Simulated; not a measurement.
Computed results, one entry a study.

```json
{"subject": "The 3-layer 1T-SnS2 (AA) between two gates", "lattice_ang": [[3.668, 0.0, -0.0], [-1.834, 3.1765, -0.0], [0.0, 0.0, 55.9921]], "atoms": [["S", 0.6667, 0.3333, 0.3697], ["Sn", 1.0, 1.0, 0.3962], ["S", 0.3333, 0.6667, 0.4226], ["S", 0.6667, 0.3333, 0.4736], ["Sn", 0.0, 1.0, 0.5], ["S", 0.3333, 0.6667, 0.5264], ["S", 0.6667, 0.3333, 0.5774], ["Sn", 0.0, 0.0, 0.6038], ["S", 0.3333, 0.6667, 0.6303]], "method": "plane-wave DFT, PBE-D3(BJ), built-in PAW (set soft_1); PAW set soft_1 (and 2 further levels or steps)", "program": "unnamed code", "settings_of_one_run": "cutoff 420 eV, 24×24×1 k-mesh, Fermi-Dirac occupations, smearing width 0.02585 eV, 3 layers, stack 3-layer 1T-SnS2 (AA), gates two, opposite, displacement field 0, PAW set soft 1, distance from the layer to a gate 5 Å", "cost": "9 runs, 21 min in all on 4 threads of Arm Neoverse V1, shared host (the runs of this entry)", "notes": "Spin-orbit coupling is left out, which matters for the bands of elements this heavy.", "results": {"gap_with_uncharged_gates": "1.46 eV", "electrostatic_distance_between_the_gates": "9.93 Å", "geometric_distance_between_the_gates": "24.6 Å", "gap_at_3p62_v_nm": "1.00 eV"}}
```

[Logs are printed without paths, hosts, clocks, repeated set-up lines and the standing remarks that a program may print on its own settings, such as how far it seeks lower states.]

[Hosts, paths, dates, database ids (printed as entryN), source tags and the programs' standing remarks are cut or masked in the printed files.]

[Maps of the electrostatic potential energy from the program leave out the sawtooth potential of an applied field or a dipole correction, so their vacuum need not be flat; planar profiles and work functions include it.]
